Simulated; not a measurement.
Computed results, one entry a study.

```json
{"subject": "Simulated STM of Pt(100)-p(2x2)-Te, hollow site", "lattice_ang": [[5.5437, 0.0, 0.0], [0.0, 5.5437, 0.0], [0.0, 0.0, 24.8716]], "atoms": [["Pt", 0.25, 0.25, 0.3418], ["Pt", 0.25, 0.75, 0.3418], ["Pt", 0.75, 0.25, 0.3418], ["Pt", 0.75, 0.75, 0.3418], ["Pt", 0.0, 0.0, 0.4206], ["Pt", 0.0, 0.5, 0.4206], ["Pt", 0.5, 0.0, 0.4206], ["Pt", 0.5, 0.5, 0.4206], ["Pt", 0.25, 0.25, 0.4982], ["Pt", 0.25, 0.75, 0.4987], ["Pt", 0.75, 0.25, 0.4987], ["Pt", 0.75, 0.75, 0.5004], ["Pt", 0.9934, 0.9934, 0.5783], ["Pt", 0.9934, 0.5066, 0.5783], ["Pt", 0.5066, 0.9934, 0.5783], ["Pt", 0.5066, 0.5066, 0.5783], ["Te", 0.25, 0.25, 0.6452]], "method": "plane-wave DFT, PBEsol, built-in PAW; Tersoff-Hamann images (and 1 further level or step)", "program": "unnamed code", "settings_of_one_run": "cutoff 420 eV, 12×12×1 k-mesh, Fermi-Dirac occupations, smearing width 0.05 eV, surface Pt(100)-p(2x2)-Te, hollow site, biases (-0.2, -0.7, -1.5, 0.2, 0.7, 1.5) V, heights (2.5, 4) Å, PAW set soft 2", "cost": "4 runs, 19 min in all on 4 threads of Arm Neoverse V1, shared host (the runs of this entry)", "notes": "The program’s warnings: xc potential rough in thin density. The in-plane cell was held at the value typed in, not relaxed. Spin-orbit coupling is left out, which matters for the bands of elements this heavy.", "results": {"work_function": "4.54 eV", "filled_states_sample_bias_minus_0p2_v_setpoint_the_mean_density_at_4_a": "corrugation 1.2 Å, highest over Te", "filled_states_sample_bias_minus_0p7_v_setpoint_the_mean_density_at_2p5_a": "corrugation 1.6 Å, highest over Te", "filled_states_sample_bias_minus_0p7_v_setpoint_the_mean_density_at_4_a": "corrugation 1.2 Å, highest over Te", "filled_states_sample_bias_minus_1p5_v_setpoint_the_mean_density_at_2p5_a": "corrugation 1.6 Å, highest over Te", "filled_states_sample_bias_minus_1p5_v_setpoint_the_mean_density_at_4_a": "corrugation 1.2 Å, highest over Te", "empty_states_sample_bias_plus_0p2_v_setpoint_the_mean_density_at_4_a": "corrugation 1.0 Å, highest over Te", "empty_states_sample_bias_plus_0p7_v_setpoint_the_mean_density_at_4_a": "corrugation 1.1 Å, highest over Te", "empty_states_sample_bias_plus_1p5_v_setpoint_the_mean_density_at_4_a": "corrugation 1.1 Å, highest over Te"}}
```

[Logs are printed without paths, hosts, clocks, repeated set-up lines and the standing remarks that a program may print on its own settings, such as how far it seeks lower states.]

[Hosts, paths, dates, database ids (printed as entryN), source tags and the programs' standing remarks are cut or masked in the printed files.]
